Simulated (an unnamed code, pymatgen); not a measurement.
# Mg6TaZn: calculated diffraction lines

Space group Amm2 (no. 38), a = 4.8550 Å, b = 6.1797 Å, c = 10.8223 Å.

| site | atom | x | y | z |
| --- | --- | --- | --- | --- |
| 2b | Ta | 1/2 | 1/2 | 0.1743 |
| 2a | Zn | 0 | 1/2 | 0.3144 |
| 2b | Mg | 1/2 | 0 | 0.1683 |
| 4e | Mg | 1/2 | 0.2554 | 0.4190 |
| 2a | Mg | 0 | 0 | 0.3310 |
| 4d | Mg | 0 | 0.7416 | 0.0863 |

The structure is made up (other elements in a known structure type) and was relaxed with DFT (PBE) in that symmetry; it need not be stable.

Predict the lines for neutrons of λ = 1.622 Å, 0° to 55° (lines of intensity 1 or more), with no thermal factor.

```tsv
2θ (°)	d (Å)	I	hkl
17.239	5.4112	1.1	002
17.384	5.3665	1.3	011
34.885	2.7056	7.8	004
35.185	2.6832	26.7	022
39.034	2.4275	38.0	200
40.138	2.3634	58.3	104
40.405	2.3484	100.0	122
51.026	1.8829	1.4	115
51.192	1.8772	1.0	124
53.340	1.8068	7.5	204
53.554	1.8001	25.7	222
```

The strongest lines are 122 at 40.41°, 104 at 40.14° and 200 at 39.03°. Calculated with pymatgen: kinematic powder neutron diffraction, constant wavelength, bound coherent scattering lengths of natural elements, Lorentz factor 1/(sin² θ cos θ), nuclear scattering alone.

Intensity goes as |F|² × multiplicity × Lorentz factor, with F = Σ b exp(−B s²) × Σ exp 2πi(hx + ky + lz) over the elements, s = sin θ/λ (b in fm):

| hkl | s (Å⁻¹) | Ta: b·T × phase sum | Zn: b·T × phase sum | Mg: b·T × phase sum | abs F | m | L | I |
| --- | --- | --- | --- | --- | --- | --- | --- | --- |
| 122 | 0.213 | 6.91 × (1.16-1.63i) | 5.68 × (-1.38-1.45i) | 5.38 × (0.22-10.33i) | 75.0 | 8 | 8.9 | 100.0 |
| 004 | 0.185 | 6.91 × (-0.65-1.89i) | 5.68 × (-0.09+2.00i) | 5.38 × (-5.87-0.25i) | 36.8 | 2 | 11.7 | 7.8 |
| 022 | 0.186 | 6.91 × (-1.16+1.63i) | 5.68 × (-1.38-1.45i) | 5.38 × (-6.04-0.11i) | 48.4 | 4 | 11.5 | 26.7 |

For 122, |F| is 84 % of what all atoms in phase would give; for 004 it is 41 %.

Wall times of the underlying runs (Mg6TaZn), all on 4 threads of Arm Neoverse V2, shared host:

| program | run | level | atoms | k-mesh | cutoff | wall time |
| --- | --- | --- | --- | --- | --- | --- |
| pymatgen | neutron powder pattern | – | – | – | – | 1.1 s |
| unnamed code | cell relaxation | PBE | 8 | 5×5×5 | 420 eV | 28 s |

[Logs are printed without paths, hosts, clocks, repeated set-up lines and the standing remarks that a program may print on its own settings, such as how far it seeks lower states.]

[A formula made up here can match a known compound.]
